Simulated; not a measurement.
# Quasiparticle gap of MgO (honeycomb monolayer)

How far does one-shot GW move the PBEsol gap of MgO (honeycomb monolayer)?

Main program and level: unnamed code; PBEsol, then G0W0 on it, plane waves, PAW.

## (1) The structure

The cell holds 2 atoms: 1 Mg and 1 O. Its edges and angles: a = 3.276 Å, b = 3.276 Å, c = 23.200 Å, α = 90.0°, β = 90.0°, γ = 120.0°. Vacuum lies along c.

The structure was relaxed with PBEsol-D3(BJ). The runs that relaxed it are not among those shown. The default PAW set here is soft_2. Its files were made with PBE. The Coulomb interaction is cut off across the vacuum.

## (2) The PBEsol band structure

Levels along a band path and on the mesh show where this functional puts the band edges.

This step: DFT, PBEsol, plane waves, PAW.

The input, input.yaml:

```yaml
crystal:
  lattice:
    - [3.2759361745, 0.0, 0.0]
    - [-1.6379680872, 2.8370439483, 0.0]
    - [0.0, 0.0, 23.2]
  atoms:
    - { symbol: Mg, position: [0.3333333333, 0.6666666667, 0.5] }
    - { symbol: O, position: [0.6666666667, 0.3333333333, 0.5] }
  periodic: [true, true, false]
kpoints:
  mp_grid: { grid: [6, 6, 1] }
  band_path:
    path:
      - [0, 0, 0]
      - [0.5, 0, 0]
      - [0.3333333333333, 0.3333333333333, 0]
      - [0, 0, 0]
    npoints: 10
hamiltonian:
  xc: pbesol
scf:
  occupations: { method: fermi_dirac, width: 0.02 }
  n_extra_bands: 4
output:
  eigenvalues: true
  write_density: true
  write_potential: true
  elf: true
  volumetric_format: npy
```

Launch:

```console
> dft run input.yaml --threads 4 --pin off --max-ram 17510MiB --backend cpu --events-out ev --progress --plain --runs-dir out
```

Numbers of over 12 decimals in the logs are rounded to 6 here.

Log:

```text
scf.n_extra_bands = 4 over 8 filled bands (N_el = 16.0): the run solves 12 bands
Engine: dft, aarch64-unknown-linux-gnu
Pseudopotentials: kind: paw
Pseudopotential: Mg, paw, valence charge 10, recommended cutoff 420 eV (normal), Mg.paw
Pseudopotential: O, paw, valence charge 6, recommended cutoff 420 eV (normal), O.paw
Functional definition: PBEsol
  exchange = pbesol_x
  correlation = pbesol_c
Crystal: 2 atoms, lattice volume = 215.620 Å³
Basis set: ecut = 420 eV, 4313 PW (Γ)
Bands: 12, of which v1, the nominal top of the filled ones, is band 8 counted from 1 (7 counted from 0)
Symmetry: 12 space group operations
Space group: P-6m2 (ITA 187), of the structure as read, at distance tolerance 6.0e-5 Å
k-points: 7 of 36 (time reversal used)
Non-local potential: Mg, projectors of the file, l = 0: 3, l = 1: 2, l = 2: 1
Non-local potential: O, projectors of the file, l = 0: 2, l = 1: 2, l = 2: 1
PAW form: soft (Blöchl's): semilocal exchange-correlation on the pseudo side does not see the compensation charge
PAW frozen core: Mg, regenerated for the run's functional, and the local potential with it (the file was generated under x = pbe(κ = 0.804, μ = 0.219515), c = pbe(β = 0.066725))
PAW frozen core: O, regenerated for the run's functional, and the local potential with it (the file was generated under x = pbe(κ = 0.804, μ = 0.219515), c = pbe(β = 0.066725))
PAW one-centre angular grid: Mg, 110 points (default); XC on 64 Gauss nodes
PAW one-centre angular grid: O, 110 points (default); XC on 64 Gauss nodes
Initial density: superposition of atomic densities (neutral atoms: chi_scale 0, normalization atom), corrected by the library's trained network
Initial wavefunctions: pseudopotential atomic-orbital guess
Functional: x = pbesol(κ = 0.804, μ = 0.123457), c = pbesol(β = 0.046)
SCF iter   1: F=—  HF=-2474.757730 eV  |F-HF|=—  |Δ(HF+E_count)|=         —  Δρ=4.15e-3  dr2=3.46e-2  ethr=1.77e-3  ⟨swp⟩=6.9  Hψ=583  notcnv=0
preconditioner: auto → none  [insulator: Δε(μ)=3.341 eV  Ē_g=11.597 eV  σ=0.020 eV  W_gap=1.00  n_scr=12 (ndim 8)  ℏωp=7.2 eV  f_vac=0.818  D(μ)=0.00/eV (n_scr^D=0)  ε∞_Penn≈1.4]
SCF iter   2: F=—  HF=-2474.753547 eV  |F-HF|=—  |Δ(HF+E_count)|=   4.18e-3  Δρ=3.25e-3  dr2=1.85e-2  ethr=2.16e-4  ⟨swp⟩=3.1  Hψ=217  notcnv=0
SCF iter   3: F=—  HF=-2474.749222 eV  |F-HF|=—  |Δ(HF+E_count)|=   4.33e-3  Δρ=4.44e-4  dr2=3.52e-4  ethr=1.16e-4  ⟨swp⟩=2.3  Hψ=137  notcnv=0
SCF iter   4: F=—  HF=-2474.750080 eV  |F-HF|=—  |Δ(HF+E_count)|=   8.58e-4  Δρ=1.13e-4  dr2=2.50e-5  ethr=2.20e-6  ⟨swp⟩=4.6  Hψ=207  notcnv=0
SCF iter   5: F=—  HF=-2474.750251 eV  |F-HF|=—  |Δ(HF+E_count)|=   1.71e-4  Δρ=2.00e-5  dr2=6.44e-7  ethr=1.56e-7  ⟨swp⟩=3.4  Hψ=187  notcnv=0
SCF iter   6: F=-2474.750251 eV  HF=-2474.750251 eV  |F-HF|=4.12e-10  |Δ(HF+E_count)|=   4.55e-7  Δρ=2.31e-6  dr2=1.48e-8  ethr=6.25e-10  ⟨swp⟩=8.6  Hψ=393  notcnv=0
SCF 1 converged in 6 iterations: F = -2474.750251 eV  dr2 = 1.48e-8
  greatest PAW one-centre occupation: 1.000 electrons in one spin orbital (limit 2), on the Mg atom at site 0 (counted from 0), in its partial waves of l = 1
NSCF: frozen V_eff on 31 k-points
WARN: The output density's exchange-correlation potential varies sharply where the density is thin. Do not read a vacuum level from v_tot or v_xc, or from such a field of the output density. On a cell that repeats whose density bears no net charge and no dipole along the vacuum's axis use v_es (v_loc + v_h of the components); under efield.dipole_correction with no amplitude use v_es + v_field, which holds any externa [...]
SCF converged after 6 iterations
Free energy (F): -2474.750251 eV
Harris-Foulkes:  -2474.750251 eV  (|F-HF|=4.12e-10)
Internal energy: -2474.750251 eV  (E = F + TS)
E sigma→0 (E₀):  -2474.750251 eV
Fermi energy:    -3.884320 eV
--- Per-component energies (eV) ---
  E_band       = -499.568834
  E_kinetic    = 252.169977
  E_local      = -15090.777126  (includes V_loc(G=0)·N_el)
  E_nonlocal   = 144.218847
  E_hartree    = 7193.552299
  E_xc         = -102.215880
  E_vxc        = -131.542602  (∫ρ·V_xc dr)
  E_paw        = -432.835396  (= ΣΔE_a)
  E_vpaw       = -60.735785  (= ΣTr[D̂ρ^β])
  E_aug_tail   = 0.002476  (compensation charges beyond the density's cutoff)
  E_ewald      = 5561.040401
  E_core_change = 0.094150  (= ΣΔE_core)
  E_smearing   = -0.000000  (= −TS)
  E_closure    = -0.000000  (closes the sum)
  Σ components = -2474.750251   (vs F -2474.750251, Δ=0.00e0)
--- Band table (eV; the first three rows and the last of 7) ---
  k-point 0: bands = [... 4 lower, -20.9068, -6.6065, -5.9452, -5.9452, -2.1480, -0.4611 (-0.4656°), 0.2244, 0.6288]
  k-point 1: bands = [... 4 lower, -20.7933, -6.6025, -6.4110, -6.0033, -1.3741 (-1.3741°), -0.0555 (-0.0579°), 0.7750, 1.0957]
  k-point 2: bands = [... 4 lower, -20.5582, -7.5794, -6.1155, -5.9812, 0.3203 (0.3203°), 1.0292 (1.0289°), 2.3487, 2.4985]
  k-point 6: bands = [... 4 lower, -20.3788, -7.3351, -7.2268, -5.6350, 3.1825, 3.5732, 3.5781, 3.9070]
  ° read free of the cell's end (the report's vacuum.weakly_bound_levels)
```

It took 1.5 s on 4 threads of Arm Neoverse V1, shared host; peak memory 0.4 GiB.

The column dr2 measures how far the density is from self-consistency, as an energy; F and HF (Harris–Foulkes) agree once it is small.

Numbers from this step:

```
filled bands                    : 8
gap                             : 3.487 eV
valence top at                  : K
conduction bottom at            : Γ
least direct gap                : 3.797 eV
cell height                     : 23.2 Å
thickness between outer atoms   : 0 Å
ionisation potential (top face) : 5.635 eV
electron affinity (top face)    : 2.148 eV
```

Over mesh and path the gap is 3.487 eV, from k = (0.333, 0.333, 0.000) to k = Γ. The least direct gap found is 3.797 eV, at k = Γ. The program's warnings for this run: xc potential rough in thin density.

Electronic bands along the path, in eV, zero at the top of the highest nominally filled band; v1 is the highest filled band, c1 the lowest empty one:

```tsv
point	v4	v3	v2	v1	c1	c2	c3	c4
Γ	-15.27	-0.97	-0.31	-0.31	3.49	5.17	5.86	6.26
halfway	-15.04	-1.49	-0.57	-0.43	5.03	6.06	7.08	7.32
M	-14.80	-2.35	-0.53	-0.11	7.66	7.92	8.46	9.59
halfway	-14.77	-2.15	-0.93	-0.06	8.02	8.47	8.67	9.78
K	-14.74	-1.70	-1.59	0.00	8.82	9.21	9.21	9.54
halfway	-14.98	-1.63	-0.58	-0.46	5.46	6.33	7.47	7.67
Γ	-15.27	-0.97	-0.31	-0.31	3.49	5.17	5.86	6.26
```

The electronic bands as a text plot (rows in eV, shown from -8.0 to 6.3 only):

```
    6.0 |+++++  ++++  ++                          ++  +++  ++++++
    5.4 |+++++++    ++                              ++   ++++++++
    4.8 |       ++++                                  +++
    4.2 |     ++                                         ++++
    3.6 |+++++                                               ++++
    3.0 |
    2.4 |
    1.8 |
    1.2 |
    0.6 |
    0.0 |               **************************
   -0.6 |**************************               ***************
   -1.2 |*****  **                 *****   *******    ***********
   -1.8 |         ******             *****************
   -2.4 |               *************
   -2.9 |
   -3.5 |
   -4.1 |
   -4.7 |
   -5.3 |
   -5.9 |
   -6.5 |
   -7.1 |
   -7.7 |
         Γ                   M           K                      Γ
```

ELF in the ca plane at fractional y = 0.333, with atoms of O within 0.2 Å of it. It is the smooth field of the valence electrons, not physical close to the nuclei.

Values, 5 rows by 16 columns, each cell a mean:
```
0.00 0.00 0.00 0.00 0.00 0.02 0.21 0.67 0.75 0.39 0.06 0.00 0.00 0.00 0.00 0.00
0.00 0.00 0.00 0.00 0.00 0.03 0.28 0.72 0.65 0.48 0.09 0.00 0.00 0.00 0.00 0.00
0.00 0.00 0.00 0.00 0.00 0.02 0.22 0.67 0.75 0.40 0.06 0.00 0.00 0.00 0.00 0.00
0.00 0.00 0.00 0.00 0.00 0.00 0.06 0.17 0.18 0.11 0.01 0.00 0.00 0.00 0.00 0.00
0.00 0.00 0.00 0.00 0.00 0.00 0.05 0.15 0.15 0.10 0.01 0.00 0.00 0.00 0.00 0.00
```
Columns run along c (16.0 Å, from fractional 0.16 to 0.84 of the cell), rows up along a (3.3 Å). Atoms in or near the plane, at fractional coordinates: O at (0.50, 0.67).

Valence density in the ca plane at fractional y = 0.333, with atoms of O within 0.2 Å of it. It is the smooth field of the valence electrons, not physical close to the nuclei.

Values in e/Å³, 5 rows by 16 columns, each cell a mean:
```
0.0 0.0 0.0 0.0 0.0 0.0 0.0 0.6 1.3 0.1 0.0 0.0 0.0 0.0 0.0 0.0
0.0 0.0 0.0 0.0 0.0 0.0 0.0 1.8 4.1 0.2 0.0 0.0 0.0 0.0 0.0 0.0
0.0 0.0 0.0 0.0 0.0 0.0 0.0 0.6 1.4 0.1 0.0 0.0 0.0 0.0 0.0 0.0
0.0 0.0 0.0 0.0 0.0 0.0 0.0 0.1 0.2 0.0 0.0 0.0 0.0 0.0 0.0 0.0
0.0 0.0 0.0 0.0 0.0 0.0 0.0 0.1 0.1 0.0 0.0 0.0 0.0 0.0 0.0 0.0
```
Columns run along c (16.0 Å, from fractional 0.16 to 0.84 of the cell), rows up along a (3.3 Å). Atoms in or near the plane, at fractional coordinates: O at (0.50, 0.67).

## (3) The quasiparticle correction

G0W0 replaces the xc potential by a self-energy built once from the orbitals of the start. Levels are corrected in the window of bands that the input names, at points of the mesh.

This step: G0W0 on PBEsol, plane waves, PAW.

input.yaml, the sections that differ from step 2:

```yaml
kpoints:
  mp_grid: { grid: [6, 6, 1] }
scf:
  occupations: { method: fixed }
  convergence: { dr2_threshold: 1.0e-10 }
gw:
  n_empty_bands: 318
  ecut_chi: 75.0
  qp_bands: [v2, c2]
  qp_kpoints: band_edges
  screening: { model: contour_deformation }
# crystal, hamiltonian: as in step 2
# output: removed
```

Log:

```text
[...]
Crystal: 2 atoms, lattice volume = 215.620 Å³
Basis set: ecut = 420 eV, 4313 PW (Γ)
Bands: 12, of which v1, the nominal top of the filled ones, is band 8 counted from 1 (7 counted from 0)
[... 1 set-up line left out ...]
[...]
k-points: 7 of 36 (time reversal used)
[...]
SCF iter   1: F=—  HF=-2474.756251 eV  |F-HF|=—  |Δ(HF+E_count)|=         —  Δρ=4.00e-3  dr2=3.28e-2  ethr=1.77e-3  ⟨swp⟩=5.1  Hψ=447  notcnv=0  defer=14
[...]
SCF iter   9: F=-2474.750251 eV  HF=-2474.750251 eV  |F-HF|=5.46e-12  |Δ(HF+E_count)|=  1.25e-10  Δρ=1.01e-7  dr2=1.31e-11  ethr=1.00e-12  ⟨swp⟩=10.4  Hψ=451  notcnv=0
SCF 1 converged in 9 iterations: F = -2474.750251 eV  dr2 = 1.31e-11
[...]
NSCF: frozen V_eff on 7 k-points
G₀W₀ screening: q 1/7
[... further progress lines ...]
SCF converged after 9 iterations
Free energy (F): -2474.750251 eV
[...]
Internal energy: -2474.750251 eV  (E = F + TS)
E sigma→0 (E₀):  -2474.750251 eV
Fermi energy:    -5.634664 eV
[...]
--- Band table (eV; the first three rows and the last of 7) ---
  k-point 0: bands = [... 4 lower, -20.9064, -6.6061, -5.9448, -5.9448, -2.1476, -0.4601 (-0.4645°), 0.2258, 0.6288]
  k-point 1: bands = [... 4 lower, -20.7929, -6.6021, -6.4107, -6.0030, -1.3737 (-1.3737°), -0.0545 (-0.0570°), 0.7763, 1.0959]
  k-point 2: bands = [... 4 lower, -20.5578, -7.5790, -6.1151, -5.9808, 0.3206 (0.3206°), 1.0297 (1.0295°), 2.3500, 2.4994]
  k-point 6: bands = [... 4 lower, -20.3784, -7.3347, -7.2265, -5.6347, 3.1829, 3.5736, 3.5785, 3.9073]
  ° read free of the cell's end (the report's vacuum.weakly_bound_levels)
--- G₀W₀: contour deformation, 6 samples at zero and on the imaginary axis and 3 off it, 36 q-points, 318 empty bands' worth ---
  eigenvalues of the whole cell's RPA ε∞ on this k-mesh (on a slab, of 1 + 4πα/V) = 1.0917, 1.2448, 1.2448; static W/v taken at q = 0 is 0.873366
  bands read: the sum over 326 bands ends inside a degenerate multiplet in 1 slot, whose members it reads at an even weight; the widest, k=0: bands 326 to 327 (counted from 1) at 1/2 each
  gw.qp_kpoints: band_edges: 7 of 7 stored k-points solved, in 1 pass; an edge of the gap read off the rows below is read off those points alone
  `?` marks the rows in doubt; gw_qp.tsv's column doubts and the gw_qp event give each row's grounds
    ik  band        ε_KS         Σx   Σc(E_QP)       V_xc       Z   E_QP_lin       E_QP  E_QP is
     0     7     -5.9448   -25.8530     4.0708   -19.9620  0.7683    -7.8399    -7.7651  root
     0     8     -5.9448   -25.8530     4.0708   -19.9620  0.7683    -7.8399    -7.7651  root
     0     9     -2.1476    -3.3645    -1.8079    -6.3757  0.8904    -0.9300    -0.9443  root
     0    10     -0.4601    -2.1544    -0.7693    -3.6722  0.9199     0.2932     0.2885  root
     1     7     -6.4107   -21.8387     3.6698   -16.0989  0.7669    -8.6055    -8.4806  root ?
     1     8     -6.0030   -25.8309     4.0841   -19.9057  0.7678    -7.9222    -7.8442  root
     1     9     -1.3737    -3.7927    -1.6605    -6.6798  0.8856    -0.1309    -0.1472  root
     1    10     -0.0545    -2.3044    -0.9038    -4.0396  0.9122     0.7836     0.7768  root
     2     7     -6.1151   -25.7911     4.1092   -19.8032  0.7669    -8.0780    -7.9938  root
     2     8     -5.9808   -23.0169     3.7544   -17.2730  0.7671    -8.0775    -7.9704  root ?
     2     9      0.3206    -3.4502    -1.7726    -6.4996  0.8785     1.6213     1.5974  root
     2    10      1.0297    -2.4163    -1.4092    -4.8671  0.8897     2.0875     2.0713  root
     3     7     -6.1691   -25.7722     4.1205   -19.7561  0.7665    -8.1515    -8.0646  root
     3     8     -5.7420   -23.7791     3.8172   -18.0223  0.7666    -7.7770    -7.6817  root
     3     9      2.0246    -1.8287    -2.1002    -5.1287  0.8752     3.2479     3.2245  root
     3    10      2.2902    -2.9104    -2.3540    -6.6626  0.8669     3.7301     3.6884  root
     4     7     -6.2182   -25.5667     4.1001   -19.5787  0.7661    -8.1936    -8.1061  root
     4     8     -6.0955   -22.6754     3.7285   -16.9358  0.7672    -8.2199    -8.1066  root ?
     4     9     -0.1704    -3.6057    -1.6849    -6.5480  0.8810     1.1080     1.0870  root
     4    10      0.6992    -2.4444    -1.2215    -4.6447  0.8971     1.6906     1.6780  root
     5     7     -6.5195   -25.1430     4.1113   -19.0921  0.7635    -8.5569    -8.4590  root
     5     8     -5.7500   -23.7252     3.8089   -17.9744  0.7668    -7.7877    -7.6919  root
     5     9      1.7983    -3.4457    -1.9818    -6.7623  0.8643     3.1714     3.1331  root
     5    10      1.9698    -2.0928    -1.8736    -5.1214  0.8739     3.1422     3.1248  root
     6     7     -7.2265   -24.2186     4.1656   -18.0788  0.7544    -9.3244    -9.2007  root ?
     6     8     -5.6347   -24.0821     3.8359   -18.3303  0.7666    -7.6412    -7.5505  root
     6     9      3.1829    -2.0786    -2.3429    -5.6785  0.8585     4.4685     4.4398  root
     6    10      3.5736    -3.7548    -2.4583    -7.6455  0.8316     5.0576     5.0059  root
```

Elapsed: 63 s, on 4 threads; peak memory 2.1 GiB; 4.1 min of CPU time.

Numbers from this step:

- bands summed: 326
- plane waves in the screening matrix: 315
- q-points in the mesh: 36
- G0W0 gap over the corrected points: 6.606 eV
- k of the valence top: 0.3333, 0.3333, 0
- k of the conduction bottom: 0, 0, 0
- starting gap on the mesh: 3.487 eV
- Z at the valence top: 0.7666
- Z at the conduction bottom: 0.8904
- least direct G0W0 gap over the corrected points: 6.821 eV

Over all 7 irreducible mesh points the G0W0 gap is 6.606 eV, from k = (0.333, 0.333, 0.000) to k = Γ. The PBEsol gap of this run on the mesh is 3.487 eV. The two states that bound the G0W0 gap lie that far apart at the start, so the correction of the gap is 6.606 − 3.487 = +3.119 eV. The program marks 4 of the 28 corrected levels as in doubt (energies apart), neither edge state among them.

Labels follow the order of the start: v1 is the top filled band, c1 the lowest empty one; levels that stay degenerate share a row, the window can cut a multiplet, doubted levels are not marked in this list, bands outside the window were not corrected, and the list may be a part of the corrected levels. The levels before and after the correction (eV, zero at the valence-band top of each column):

```tsv
	conduction bottom	valence top
Kohn-Sham	3.49	0.00
G0W0	6.61	0.00
```

```tsv
	level	occupation	energy (eV)
Kohn-Sham	Γ v2-v1	2	-0.310
Kohn-Sham	Γ c1	0	3.487
Kohn-Sham	Γ c2	0	5.175
Kohn-Sham	(0.333 0.333 0) v2	2	-1.592
Kohn-Sham	(0.333 0.333 0) v1	2	0.000
Kohn-Sham	(0.333 0.333 0) c1	0	8.818
Kohn-Sham	(0.333 0.333 0) c2	0	9.208
G0W0	Γ v2-v1	2	-0.215
G0W0	Γ c1	0	6.606
G0W0	Γ c2	0	7.839
G0W0	(0.333 0.333 0) v2	2	-1.650
G0W0	(0.333 0.333 0) v1	2	0.000
G0W0	(0.333 0.333 0) c1	0	11.990
G0W0	(0.333 0.333 0) c2	0	12.556
```

The parts of the quasiparticle energy for the two states that bound the G0W0 gap, in eV on the run's own scale (QP = start + Σx + Σc − Vxc, with Σc at the quasiparticle energy):

```tsv
edge	k	band	start	Σx	Σc	Vxc	Z	QP
valence top	(0.333, 0.333, 0.000)	8	−5.635	−24.082	3.836	−18.330	0.767	−7.551
conduction bottom	Γ	9	−2.148	−3.365	−1.808	−6.376	0.890	−0.944
```

## (4) The runs together

Each gap is the least one over the points named; times are wall times on shared hosts, not benchmarks. A G0W0 time includes the run's own self-consistent start. Rows marked * are further runs, not shown as steps, whose inputs differ from the G0W0 step on the same start in the columns given; solver thresholds can differ too.

```tsv
level	mesh	files, cutoff	bands summed, screening	points	gap (eV)	valence top	conduction bottom	least direct gap (eV)	time
PBEsol	6×6×1	soft_2 PAW, 420 eV	-	mesh and path	3.487	(0.333, 0.333, 0.000)	Γ	3.797	1.5 s
G0W0@PBEsol*	6×6×1	soft_2 PAW, 420 eV	136, 41 eV	all 7 irreducible mesh points	6.589	(0.333, 0.333, 0.000)	Γ	6.772	13 s
G0W0@PBEsol	6×6×1	soft_2 PAW, 420 eV	326, 75 eV	all 7 irreducible mesh points	6.606	(0.333, 0.333, 0.000)	Γ	6.821	63 s
```

## (5) What came out

```json
{
  "PBEsol gap over mesh and path": "3.487 eV, from k = (0.333, 0.333, 0.000) to k = Γ",
  "G0W0@PBEsol gap over all 7 irreducible mesh points": "6.606 eV, from k = (0.333, 0.333, 0.000) to k = Γ",
  "GW settings": "6×6×1 mesh, 318 empty bands, screening to 75 eV",
  "known limits": "finite bands, screening cutoff and k mesh; no spin-orbit coupling in G0W0"
}
```

What this shows: Over all 7 irreducible mesh points the G0W0 gap is 6.606 eV, from k = (0.333, 0.333, 0.000) to k = Γ. The PBEsol gap of this run on the mesh is 3.487 eV. The two states that bound the G0W0 gap lie that far apart at the start, so the correction of the gap is 6.606 − 3.487 = +3.119 eV. The valence state moves by −7.551 − (−5.635) = −1.916 eV and the conduction state by −0.944 − (−2.148) = +1.204 eV, on the run's own scale; how far single levels stand from their limit in bands is not shown. Both edges that PBEsol shows over mesh and path lie at k points where levels were corrected. Levels at other points were not corrected, so a lower G0W0 gap elsewhere in the zone is not ruled out. From 136 bands and 41 eV to 326 bands and 75 eV the gap moves by 6.606 − 6.589 = +0.017 eV; bands and screening cutoff rise together, so their parts are not told apart. Two runs can't test a law of convergence, so the limit is not known. For the G0W0 step: the program marks 4 of the 28 corrected levels as in doubt (energies apart), neither edge state among them. The G0W0 runs are scalar-relativistic. No pair of G0W0 runs that differ in the mesh alone is shown (6×6×1 is a supercell whose nearest images lie 20 Å apart), so the error from the mesh is not known here. G0W0 is shown with one set of atomic data (soft_2 PAW), so the error from the files is not known here.

[Paths, hosts, dates, memory and timing lines, banners, echoed tables and standing remarks are left out of the program output.]

[Logs are printed without paths, hosts, clocks, repeated set-up lines and the standing remarks that a program may print on its own settings, such as how far it seeks lower states.]

[Runs of the session that timed out or met a known fault of the program may be left out.]

[Cells called generated may have been cut or substituted from an entry of the Crystallography Open Database or the Materials Project.]

[Hosts, paths, dates, database ids (printed as entryN), source tags and the programs' standing remarks are cut or masked in the printed files.]
